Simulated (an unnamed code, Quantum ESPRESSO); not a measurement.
# Calculated records

```
Evanescent states of AlN, zinc blende type, lattice constant set to 4.488 Å
1.0
     3.17350    0.00000    0.00000
     0.00000    3.17350    0.00000
     0.00000    0.00000    4.48800
Al N
2 2
Direct
  0.00000 0.00000 0.00000
  0.50000 0.50000 0.50000
  0.50000 0.00000 0.25000
  0.00000 0.50000 0.75000
# method: plane-wave DFT, PBE, GBRV ultrasoft pseudopotentials (and 2 further levels or steps)
# program: Quantum ESPRESSO 7.5 and the unnamed code
# settings of one run: cutoff 40 Ry, fixed occupations, nbnd 12, SCF threshold 1.00e-9 Ry, gbrv-pbe-1.5 potentials, 8×8×6 k-mesh
# notes: The structure was built from a prototype and need not be the compound’s stable phase. A semilocal gap is too small, often by a third to a half and by more in narrow-gap crystals, so real barriers decay faster.
# gap on the SCF mesh: 3.27 eV
# smallest κ at mid-gap among the four k points, at the zone centre: 0.244 Å⁻¹
# peak of the smallest κ in the stop band at the zone centre: 0.244 Å⁻¹
# peak of the smallest κ in the stop band at (1/2, 1/2): 0.369 Å⁻¹
# energy of the peak at the zone centre, over the highest filled level: 1.60 eV
# peak at the zone centre by the unnamed code: 0.244 Å⁻¹
```

Wall times in the study that this comes from, which may hold more runs than are used here (PBE, AlN, 4 atoms), on shared hosts:

| program | run | k-mesh | cutoff | hardware | wall time |
| --- | --- | --- | --- | --- | --- |
| unnamed code | SCF and transmission | 8×8×6 | 420 eV | 2 threads of Arm Neoverse V1 | 7.9 s |

Each time is that of one step. Some steps read the files of earlier runs, which need not all be listed here.

[Logs are printed without paths, hosts, clocks, repeated set-up lines and the standing remarks that a program may print on its own settings, such as how far it seeks lower states.]

[Hosts, paths, dates, database ids (printed as entryN), source tags and the programs' standing remarks are cut or masked in the printed files.]

[Maps of the electrostatic potential energy from the unnamed code leave out the sawtooth potential of an applied field or a dipole correction, so their vacuum need not be flat; planar profiles and work functions include it.]
